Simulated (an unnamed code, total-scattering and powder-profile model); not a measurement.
# The PDF of CsZn4As2P

Space group P4/mmm (no. 123), a = 4.1922 Å, c = 10.6019 Å.

```csv
site,atom,x,y,z
1b,Cs,0,0,1/2
2h,As,1/2,1/2,0.7235
4i,Zn,1/2,0,0.8541
1a,P,0,0,0
```

A made-up structure: cell and coordinates come from a PBE relaxation of a made-up starting structure.

Simulated PDF in the usual small-box form: Gaussian pair peaks weighted by bi bj/⟨b⟩² (atomic numbers for X-rays), the baseline −4πρ₀r, resolution damping and a Fourier cut at Qmax. Settings: neutron weights, Uiso Cs 0.0051, As 0.0069, Zn 0.007, P 0.0077 Å², Qmax 40 Å⁻¹, Qdamp 0.006 Å⁻¹, Qbroad 0.02 Å⁻¹, δ₂ 0 Å², r up to 12.0 Å.

Predict G(r) up to 12 Å.

| maximum (Å) | G (Å⁻²) | heaviest pairs near it |
| --- | --- | --- |
| 2.55 | 3.4 | As–Zn 2.512 Å, 4 per As on average; Zn–P 2.605 Å, 2 per Zn on average |
| 2.97 | 0.9 | Zn–Zn 2.964 to 3.094 Å, 5 per Zn on average |
| 3.80 | 0.0 | Cs–As 3.795 Å, 8 per Cs on average |
| 4.22 | 4.8 | As–P 4.169 Å, 4 per As on average; Zn–Zn 4.192 to 4.285 Å, 8 per Zn on average; Cs–Zn 4.299 Å, 8 per Cs on average |

Weights bi bj/⟨b⟩² an atom pair: Cs–Cs 0.87, Cs–As 1.06, Cs–Zn 0.91, Cs–P 0.83, As–As 1.29, As–Zn 1.11, As–P 1.00, Zn–Zn 0.96, Zn–P 0.87, P–P 0.78.

Maxima of clear prominence from the shortest distance on, r in Å (G in Å⁻²): 2.55 (3.4), 2.97 (0.9), 3.80 (0.0), 4.22 (4.8), 4.92 (4.2), 5.96 (1.2), 6.50 (3.4), 7.24 (1.7), 7.70 (2.6), 8.36 (0.7), 8.77 (2.6), 9.38 (2.6), 10.18 (-0.3), 10.59 (3.3), 11.08 (2.7).

```text
 0.90  -0.49   1.00  -0.54   1.10  -0.59   1.20  -0.65
 1.30  -0.70   1.40  -0.76   1.50  -0.81   1.60  -0.86
 1.70  -0.92   1.80  -0.97   1.90  -1.02   2.00  -1.08
 2.10  -1.13   2.20  -1.09   2.30  -0.56   2.40   1.13
 2.50   3.12   2.60   3.06   2.70   1.18   2.80   0.10
 2.90   0.58   3.00   0.85   3.10  -0.02   3.20  -1.07
 3.30  -1.62   3.40  -1.81   3.50  -1.83   3.60  -1.52
 3.70  -0.60   3.80   0.00   3.90  -0.53   4.00  -0.24
 4.10   2.32   4.20   4.73   4.30   3.73   4.40   0.52
 4.50  -1.65   4.60  -2.04   4.70  -0.91   4.80   1.89
 4.90   4.13   5.00   2.89   5.10   0.29   5.20  -0.93
 5.30  -1.61   5.40  -2.38   5.50  -2.84   5.60  -2.94
 5.70  -2.60   5.80  -1.31   5.90   0.64   6.00   0.98
 6.10  -0.80   6.20  -1.88   6.30  -0.60   6.40   2.06
 6.50   3.41   6.60   2.46   6.70   0.61   6.80  -1.22
 6.90  -1.88   7.00  -0.85   7.10   0.56   7.20   1.60
 7.30   1.42   7.40  -0.27   7.50  -0.88   7.60   1.09
 7.70   2.58   7.80   0.84   7.90  -1.59   8.00  -2.46
 8.10  -2.27   8.20  -1.16   8.30   0.38   8.40   0.57
 8.50  -0.64   8.60  -0.57   8.70   1.62   8.80   2.45
 8.90   0.14   9.00  -2.49   9.10  -3.12   9.20  -1.42
 9.30   1.45   9.40   2.59   9.50   0.84   9.60  -0.71
 9.70  -0.67   9.80  -0.72   9.90  -1.24  10.00  -1.35
10.10  -0.72  10.20  -0.35  10.30  -0.98  10.40  -0.67
10.50   1.89  10.60   3.30  10.70   1.11  10.80  -1.29
10.90  -0.68  11.00   1.81  11.10   2.65  11.20   1.43
11.30   1.13  11.40   1.09  11.50  -1.23  11.60  -3.45
11.70  -3.33  11.80  -1.81
```
(pairs of r in Å and G in Å⁻²)

Cost of the run (unnamed code, cell relaxation, PBE, CsZn4As2P, 8 atoms, k-mesh 6×6×3, cutoff 420 eV): 19 s of wall time on 4 threads of AMD EPYC 7R32 (Zen 2), shared host.

[Logs are printed without paths, hosts, clocks, repeated set-up lines and the standing remarks that a program may print on its own settings, such as how far it seeks lower states.]

[A formula made up here can match a known compound.]
